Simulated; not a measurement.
## InSb wire along [110], 36 atoms a period, H-terminated: bands by functional and under strain

What gap, if any, does the InSb wire along [110], 36 atoms a period, H-terminated have, and how does it change with the functional and under strain?

Main program and level: unnamed code; DFT PBE, plane waves, PAW; relaxation of a wire's period; PAW set soft_1, in the first sound run; inputs show where later runs differ.

## Step 1: The starting structure

The cell holds 56 atoms: 18 Sb, 18 In and 20 H. Its edges and angles: a = 27.071 Å, b = 26.115 Å, c = 4.688 Å, α = 90.0°, β = 90.0°, γ = 90.0°. Vacuum lies along a and b. The structure's axis is c.

## Step 2: The relaxed wire

Band widths follow the bond lengths, so the wire is relaxed first. The atoms and the third cell vector are free; the box across stays fixed as vacuum. A Fermi-Dirac smearing is set since the result may be a metal. The pressure printed is a third of the stress's trace over the whole box, vacuum included; only the stress along the axis is relaxed.

File input.yaml:

```yaml
crystal:
  lattice:
    - [27.071, 0.0, 0.0]
    - [0.0, 26.115, 0.0]
    - [0.0, 0.0, 4.6881179593]
  atoms:
    - { symbol: Sb, position: [0.162918362, 0.544882245, 0.0] }
    - { symbol: In, position: [0.224146244, 0.634641348, 0.0] }
    - { symbol: In, position: [0.224146244, 0.455123142, 0.0] }
    - { symbol: Sb, position: [0.407829891, 0.185845832, 0.0] }
    - { symbol: Sb, position: [0.407829891, 0.544882245, 0.0] }
    - { symbol: In, position: [0.469057773, 0.634641348, 0.0] }
    - { symbol: In, position: [0.469057773, 0.455123142, 0.0] }
    - { symbol: In, position: [0.469057773, 0.814159555, 0.0] }
    - { symbol: Sb, position: [0.65274142, 0.185845832, 0.0] }
    - { symbol: Sb, position: [0.65274142, 0.544882245, 0.0] }
    - { symbol: H, position: [0.690064126, 0.779114946, 0.0] }
    - { symbol: In, position: [0.713969302, 0.634641348, 0.0] }
    - { symbol: In, position: [0.713969302, 0.455123142, 0.0] }
    - { symbol: H, position: [0.87438759, 0.544882245, 0.189989901] }
    - { symbol: H, position: [0.24805142, 0.275604936, 0.19521479] }
    - { symbol: H, position: [0.125595656, 0.544882245, 0.30478521] }
    - { symbol: H, position: [0.751931826, 0.275604936, 0.310010099] }
    - { symbol: Sb, position: [0.285374126, 0.275604936, 0.5] }
    - { symbol: Sb, position: [0.285374126, 0.634641348, 0.5] }
    - { symbol: Sb, position: [0.285374126, 0.455123142, 0.5] }
    - { symbol: H, position: [0.308639485, 0.130193375, 0.5] }
    - { symbol: H, position: [0.308639485, 0.780052909, 0.5] }
    - { symbol: In, position: [0.346602008, 0.185845832, 0.5] }
    - { symbol: In, position: [0.346602008, 0.365364039, 0.5] }
    - { symbol: In, position: [0.346602008, 0.544882245, 0.5] }
    - { symbol: In, position: [0.346602008, 0.724400452, 0.5] }
    - { symbol: Sb, position: [0.530285655, 0.275604936, 0.5] }
    - { symbol: Sb, position: [0.530285655, 0.634641348, 0.5] }
    - { symbol: Sb, position: [0.530285655, 0.455123142, 0.5] }
    - { symbol: Sb, position: [0.530285655, 0.814159555, 0.5] }
    - { symbol: H, position: [0.553551014, 0.130193375, 0.5] }
    - { symbol: H, position: [0.567608361, 0.868874049, 0.5] }
    - { symbol: In, position: [0.591513537, 0.185845832, 0.5] }
    - { symbol: In, position: [0.591513537, 0.365364039, 0.5] }
    - { symbol: In, position: [0.591513537, 0.544882245, 0.5] }
    - { symbol: In, position: [0.591513537, 0.724400452, 0.5] }
    - { symbol: Sb, position: [0.775197184, 0.634641348, 0.5] }
    - { symbol: Sb, position: [0.775197184, 0.455123142, 0.5] }
    - { symbol: H, position: [0.81251989, 0.689355843, 0.5] }
    - { symbol: H, position: [0.81251989, 0.400408648, 0.5] }
    - { symbol: In, position: [0.836425066, 0.544882245, 0.5] }
    - { symbol: H, position: [0.751931826, 0.275604936, 0.689989901] }
    - { symbol: H, position: [0.125595656, 0.544882245, 0.69521479] }
    - { symbol: H, position: [0.24805142, 0.275604936, 0.80478521] }
    - { symbol: H, position: [0.87438759, 0.544882245, 0.810010099] }
    - { symbol: H, position: [0.18618372, 0.690293805, 0.0] }
    - { symbol: H, position: [0.18618372, 0.399470685, 0.0] }
    - { symbol: Sb, position: [0.407829891, 0.365364039, 0.0] }
    - { symbol: Sb, position: [0.407829891, 0.724400452, 0.0] }
    - { symbol: H, position: [0.431095249, 0.869812012, 0.0] }
    - { symbol: H, position: [0.445152597, 0.131131338, 0.0] }
    - { symbol: In, position: [0.469057773, 0.275604936, 0.0] }
    - { symbol: Sb, position: [0.65274142, 0.365364039, 0.0] }
    - { symbol: Sb, position: [0.65274142, 0.724400452, 0.0] }
    - { symbol: H, position: [0.690064126, 0.131131338, 0.0] }
    - { symbol: In, position: [0.713969302, 0.275604936, 0.0] }
kpoints:
  mp_grid: { grid: [1, 1, 18] }
scf:
  occupations: { method: fermi_dirac, width: 0.05 }
hamiltonian:
  xc: pbe
  pseudopotentials: { kind: paw, paw: { folder: soft_1 } }
relax:
  cell: { fix: [a, b, alpha, beta, gamma] }
  max_steps: 45
  f_tol: 0.03
```

The run is started by

```console
$ dft run input.yaml --threads 16 --pin off --max-ram 61440MiB --backend cuda --events-out ev --progress --plain --runs-dir out --max-vram 78GiB
```

Numbers of over 12 decimals in the logs are rounded to 6 here.

Output:

```text
Engine: dft, aarch64-unknown-linux-gnu
Pseudopotentials: kind: paw
Pseudopotential: Sb, paw, valence charge 15, recommended cutoff 420 eV (normal), soft_1/Sb.paw
Pseudopotential: In, paw, valence charge 13, recommended cutoff 420 eV (normal), soft_1/In.paw
Pseudopotential: H, paw, valence charge 1, recommended cutoff 420 eV (normal), soft_1/H.paw
Functional definition: PBE
  parameter kappa = 0.804
  parameter beta = 0.066725
  exchange = pbe_x(kappa = kappa, mu = beta*pi^2/3)
  correlation = pbe_c(beta = beta)
[...]
Crystal: 56 atoms, lattice volume = 3314.308 Å³
Basis set: ecut = 420 eV, 64787 PW (Γ), exchange–correlation on 384×360×64 points (8 copies of the dense FFT grid, shifted against one another)
Bands: 318, of which v1, the nominal top of the filled ones, is band 262 counted from 1 (261 counted from 0)
Symmetry: 2 space group operations
Space group: Pm (ITA 6), of the structure as read, at distance tolerance 1.5e-4 Å
k-points: 10 of 18
Non-local potential: Sb, projectors of the file, l = 0: 2, l = 1: 2, l = 2: 2, l = 3: 1
Non-local potential: In, projectors of the file, l = 0: 2, l = 1: 2, l = 2: 2, l = 3: 1
Non-local potential: H, projectors of the file, l = 0: 2, l = 1: 1
PAW form: soft (Blöchl's): semilocal exchange-correlation on the pseudo side does not see the compensation charge
PAW one-centre angular grid: Sb, 590 points (default); XC on 64 Gauss nodes
PAW one-centre angular grid: In, 590 points (default); XC on 64 Gauss nodes
PAW one-centre angular grid: H, 110 points (default); XC on 64 Gauss nodes
Initial density: superposition of atomic densities (neutral atoms: chi_scale 0, normalization atom)
Initial wavefunctions: pseudopotential atomic-orbital guess
[...]
Functional: x = pbe(κ = 0.804, μ = 0.219515), c = pbe(β = 0.066725)
SCF iter   1: F=—  HF=-217802.165689 eV  |F-HF|=—  |Δ(HF+E_count)|=         —  Δρ=2.53e-2  dr2=2.80e1  ethr=3.10e-3  ⟨swp⟩=6.4  Hψ=13150  notcnv=0  defer=159
preconditioner: auto → Resta (q_TF=auto, 2.006 Å⁻¹)  ε∞=1.9  [insulator: Δε(μ)=0.552 eV  Ē_g=12.455 eV  σ=0.050 eV  W_gap=0.99  n_scr=478 (ndim 8)  ℏωp=12.0 eV  f_vac=0.516  D(μ)=0.02/eV (n_scr^D=0)  ε∞_Penn≈1.9  vacuum switching on, ρ_ref=1.1e-2 e/Å³]
SCF iter   2: F=—  HF=-217796.096744 eV  |F-HF|=—  |Δ(HF+E_count)|=    6.07e0  Δρ=9.96e-3  dr2=1.10e1  ethr=3.10e-3  ⟨swp⟩=3.2  Hψ=4996  notcnv=0  defer=468
preconditioner: auto → LDOS  [metal: Δε(μ)=0.080 eV  Ē_g=12.664 eV  σ=0.050 eV  W_gap=0.34  n_scr=478 (ndim 8)  ℏωp=12.0 eV  f_vac=0.526  D(μ)=3.90/eV (n_scr^D=8)  β→1.0]
SCF iter   3: F=—  HF=-217795.796486 eV  |F-HF|=—  |Δ(HF+E_count)|=   3.00e-1  Δρ=4.55e-3  dr2=7.09e0  ethr=2.10e-3  ⟨swp⟩=3.0  Hψ=4499  notcnv=0  defer=355
[...]
SCF iter  14: F=-217794.804393 eV  HF=-217794.804393 eV  |F-HF|=1.84e-7  |Δ(HF+E_count)|=   3.21e-7  Δρ=7.54e-7  dr2=2.78e-8  ethr=1.91e-11  ⟨swp⟩=4.0  Hψ=10064  notcnv=0
SCF 1 converged in 14 iterations: F = -217794.804393 eV  dr2 = 2.78e-8
  greatest PAW one-centre occupation: 0.995 electrons in one spin orbital (limit 2), on the Sb atom at site 17 (counted from 0), in its partial waves of l = 2
relax step   1: F+E_penalty+E_count = -217794.80439345 eV  Δ(F+E_penalty+E_count) = +0.000e0 eV  max|allowed force component| = 1.269e0 eV/Å  Δτ_max = 0.0000 Å  P = -0.146 GPa  Ω = 3314.308 Å³  fix = [a, b, alpha, beta, gamma]  reactions: a -0.212, b -0.258 GPa; gamma -0.015 GPa/rad  (14 SCF iters, dr2 threshold 1.00e-7 eV, accepted)
[...]
Crystal: 56 atoms, lattice volume = 3326.422 Å³
Basis set: ecut = 420 eV, 64923 PW (Γ), exchange–correlation on 384×360×64 points (8 copies of the dense FFT grid, shifted against one another)
[...]
iter 1 solved again at ethr=1.15e-4 eV; its pass at ethr=3.10e-3 eV (dr2=6.01e-1 eV) is discarded
[...]
SCF iter   9: F=-217795.845445 eV  HF=-217795.845445 eV  |F-HF|=2.25e-7  |Δ(HF+E_count)|=   1.96e-6  Δρ=6.25e-6  dr2=1.80e-6  ethr=1.07e-9  ⟨swp⟩=3.0  Hψ=10776  notcnv=0
SCF 2 converged in 9 iterations: F = -217795.845445 eV  dr2 = 1.80e-6
relax step   2: F+E_penalty+E_count = -217795.84544511 eV  Δ(F+E_penalty+E_count) = -1.041e0 eV  max|allowed force component| = 4.289e-1 eV/Å  Δτ_max = 0.1947 Å  P = -0.033 GPa  Ω = 3326.422 Å³  energy of the carried Pulay correction = -1.133e-3 eV  fix = [a, b, alpha, beta, gamma]  reactions: a -0.113, b +0.001 GPa; gamma +0.068 GPa/rad  (9 SCF iters, dr2 threshold 5.60e-6 eV, accepted)
[...]
relax step   3: F+E_penalty+E_count = -217796.14794507 eV  Δ(F+E_penalty+E_count) = -3.025e-1 eV  max|allowed force component| = 2.803e-1 eV/Å  Δτ_max = 0.1910 Å  P = +0.028 GPa  Ω = 3338.461 Å³  energy of the carried Pulay correction = -2.255e-3 eV  fix = [a, b, alpha, beta, gamma]  reactions: a -0.017, b +0.068 GPa; gamma +0.086 GPa/rad  (9 SCF iters, dr2 threshold 5.60e-6 eV, accepted)
[...]
relax step   4: F+E_penalty+E_count = -217796.19868077 eV  Δ(F+E_penalty+E_count) = -5.074e-2 eV  max|allowed force component| = 7.127e-2 eV/Å  Δτ_max = 0.0595 Å  P = -0.008 GPa  Ω = 3344.809 Å³  energy of the carried Pulay correction = -2.845e-3 eV  fix = [a, b, alpha, beta, gamma]  reactions: a -0.022, b -0.001 GPa; gamma +0.006 GPa/rad  (8 SCF iters, dr2 threshold 4.91e-6 eV, accepted)
[...]
relax step   5: F+E_penalty+E_count = -217796.21008385 eV  Δ(F+E_penalty+E_count) = -1.140e-2 eV  max|allowed force component| = 4.737e-2 eV/Å  Δτ_max = 0.0575 Å  P = -0.008 GPa  Ω = 3346.805 Å³  energy of the carried Pulay correction = -3.030e-3 eV  fix = [a, b, alpha, beta, gamma]  reactions: a -0.005, b -0.012 GPa; gamma -0.008 GPa/rad  (9 SCF iters, dr2 threshold 3.18e-7 eV, accepted)
[...]
relax step   6: F+E_penalty+E_count = -217796.21456120 eV  Δ(F+E_penalty+E_count) = -4.477e-3 eV  max|allowed force component| = 2.218e-2 eV/Å  Δτ_max = 0.0425 Å  P = -0.006 GPa  Ω = 3346.861 Å³  energy of the carried Pulay correction = -3.035e-3 eV  fix = [a, b, alpha, beta, gamma]  reactions: a -0.000, b -0.012 GPa; gamma -0.009 GPa/rad  (9 SCF iters, dr2 threshold 1.40e-7 eV, accepted)
[...]
relax step   7: F+E_penalty+E_count = -217796.21773016 eV  Δ(F+E_penalty+E_count) = -3.169e-3 eV  max|allowed force component| = 2.219e-2 eV/Å  Δτ_max = 0.0000 Å  P = -0.005 GPa  Ω = 3346.861 Å³  fix = [a, b, alpha, beta, gamma]  reactions: a +0.000, b -0.011 GPa; gamma -0.009 GPa/rad  stress off target by 4.39e-3 GPa on what of the cell is left free  SCF on the basis re-selected at this cell (its energy is not comparable with the rows above)  (7 SCF iters)
[...]
--- Relaxed structure (6 steps of the walk, 6 accepted, 1 SCFs on fresh bases) ---
  F+E_penalty+E_count = -217796.21773016 eV   max|allowed force component| = 2.219e-2 eV/Å   (the final SCF, on the basis selected at the relaxed cell)
  cell:  # Å, volume = 3346.8608 Å³
    - [27.071, 0, 0.0]
    - [0, 26.115, 0.0]
    - [0.0, 0.0, 4.734164]
  atoms:
    - { symbol: Sb, position: [0.176282, 0.546043, 0] }
    - { symbol: In, position: [0.226996, 0.645349, 0] }
    - { symbol: In, position: [0.225790, 0.447768, 0] }
    - { symbol: Sb, position: [0.405571, 0.191795, 0] }
    - { symbol: Sb, position: [0.407218, 0.546359, 0] }
    - { symbol: In, position: [0.467218, 0.637471, 0] }
    - { symbol: In, position: [0.470515, 0.457753, 0] }
    - { symbol: In, position: [0.462866, 0.817609, 0] }
    - { symbol: Sb, position: [0.648977, 0.193992, 0] }
    - { symbol: Sb, position: [0.651139, 0.543319, 0] }
    - { symbol: H, position: [0.683651, 0.771678, 0] }
    - { symbol: In, position: [0.714323, 0.630980, 0] }
    - { symbol: In, position: [0.711104, 0.451785, 0] }
    - { symbol: H, position: [0.874365, 0.542948, 0.165231] }
    - { symbol: H, position: [0.254864, 0.275906, 0.233142] }
    - { symbol: H, position: [0.133532, 0.544305, 0.267069] }
    - { symbol: H, position: [0.750805, 0.274783, 0.332458] }
    - { symbol: Sb, position: [0.297598, 0.275420, 0.5] }
    - { symbol: Sb, position: [0.286354, 0.638391, 0.5] }
    - { symbol: Sb, position: [0.285162, 0.457977, 0.5] }
    - { symbol: H, position: [0.305769, 0.125271, 0.5] }
    - { symbol: H, position: [0.307842, 0.784462, 0.5] }
    - { symbol: In, position: [0.347278, 0.176083, 0.5] }
    - { symbol: In, position: [0.350969, 0.373424, 0.5] }
    - { symbol: In, position: [0.346614, 0.548515, 0.5] }
    - { symbol: In, position: [0.345388, 0.730060, 0.5] }
    - { symbol: Sb, position: [0.533054, 0.274378, 0.5] }
    - { symbol: Sb, position: [0.528033, 0.633536, 0.5] }
    - { symbol: Sb, position: [0.530728, 0.454532, 0.5] }
    - { symbol: Sb, position: [0.523267, 0.809624, 0.5] }
    - { symbol: H, position: [0.550723, 0.127484, 0.5] }
    - { symbol: H, position: [0.562464, 0.861326, 0.5] }
    - { symbol: In, position: [0.590453, 0.180207, 0.5] }
    - { symbol: In, position: [0.594009, 0.365307, 0.5] }
    - { symbol: In, position: [0.590906, 0.544769, 0.5] }
    - { symbol: In, position: [0.587560, 0.723463, 0.5] }
    - { symbol: Sb, position: [0.774005, 0.624779, 0.5] }
    - { symbol: Sb, position: [0.771004, 0.463037, 0.5] }
    - { symbol: H, position: [0.803938, 0.682859, 0.5] }
    - { symbol: H, position: [0.802464, 0.405847, 0.5] }
    - { symbol: In, position: [0.848139, 0.541699, 0.5] }
    - { symbol: H, position: [0.750805, 0.274783, 0.667542] }
    - { symbol: H, position: [0.133532, 0.544305, 0.732931] }
    - { symbol: H, position: [0.254864, 0.275906, 0.766858] }
    - { symbol: H, position: [0.874365, 0.542948, 0.834769] }
    - { symbol: H, position: [0.182217, 0.693291, 0] }
    - { symbol: H, position: [0.185679, 0.395527, 0] }
    - { symbol: Sb, position: [0.410365, 0.366696, 0] }
    - { symbol: Sb, position: [0.405757, 0.726058, 0] }
    - { symbol: H, position: [0.430548, 0.875316, 0] }
    - { symbol: H, position: [0.442002, 0.138087, 0] }
    - { symbol: In, position: [0.474051, 0.278166, 0] }
    - { symbol: Sb, position: [0.653921, 0.360517, 0] }
    - { symbol: Sb, position: [0.647889, 0.717340, 0] }
    - { symbol: H, position: [0.681574, 0.137407, 0] }
    - { symbol: In, position: [0.723829, 0.274401, 0] }
```

Wall time 29 s (1 × NVIDIA GB200 with 16 threads of Arm Neoverse V2, shared host); peak memory 2.1 GiB.

Relaxation path:

```csv
step,energy less that of the first step (eV),largest force component (eV/Å),pressure (GPa),volume (Å³)
1,0.0000,1.2686,-0.15,3314.31
2,-1.0411,0.4289,-0.03,3326.42
3,-1.3436,0.2803,0.03,3338.46
4,-1.3943,0.0713,-0.01,3344.81
5,-1.4057,0.0474,-0.01,3346.81
6,-1.4102,0.0222,-0.01,3346.86
7,-1.4133,0.0222,-0.01,3346.86
```

The log counts 1 steps on a newly chosen plane-wave basis, not all of them marked here; energy and pressure can jump at such steps.

The run keeps the 2 symmetry operations that it works with, so distortions that break them were not tested.

```csv
cell as run,before,after,change
c (Å),4.688,4.734,+1.0 %
```

The atoms that moved most (Å, along periodic axes as changes of fractional coordinates times the final cell, across vacuum about the mean position):

| atom | dx | dy | dz | length |
| --- | --- | --- | --- | --- |
| Sb1 | 0.362 | 0.030 | 0.000 | 0.363 |
| Sb18 | 0.331 | -0.005 | 0.000 | 0.331 |
| In41 | 0.317 | -0.083 | 0.000 | 0.328 |
| H40 | -0.272 | 0.142 | 0.000 | 0.307 |
| In2 | 0.077 | 0.280 | 0.000 | 0.290 |
| H39 | -0.232 | -0.170 | 0.000 | 0.288 |
| H55 | -0.230 | 0.164 | 0.000 | 0.282 |
| H43 | 0.215 | -0.015 | 0.179 | 0.280 |

This step gave:

| Property | Result |
| --- | --- |
| energy at zero smearing | -217796.2176 eV |
| cell length along the wire | 4.734 Å |

The cell's length comes to 4.734 Å with spin left out.

(Continued in part 2 of 3.)

[Logs are printed without paths, hosts, clocks, repeated set-up lines and the standing remarks that a program may print on its own settings, such as how far it seeks lower states.]

[Hosts, paths, dates, database ids (printed as entryN), source tags and the programs' standing remarks are cut or masked in the printed files.]
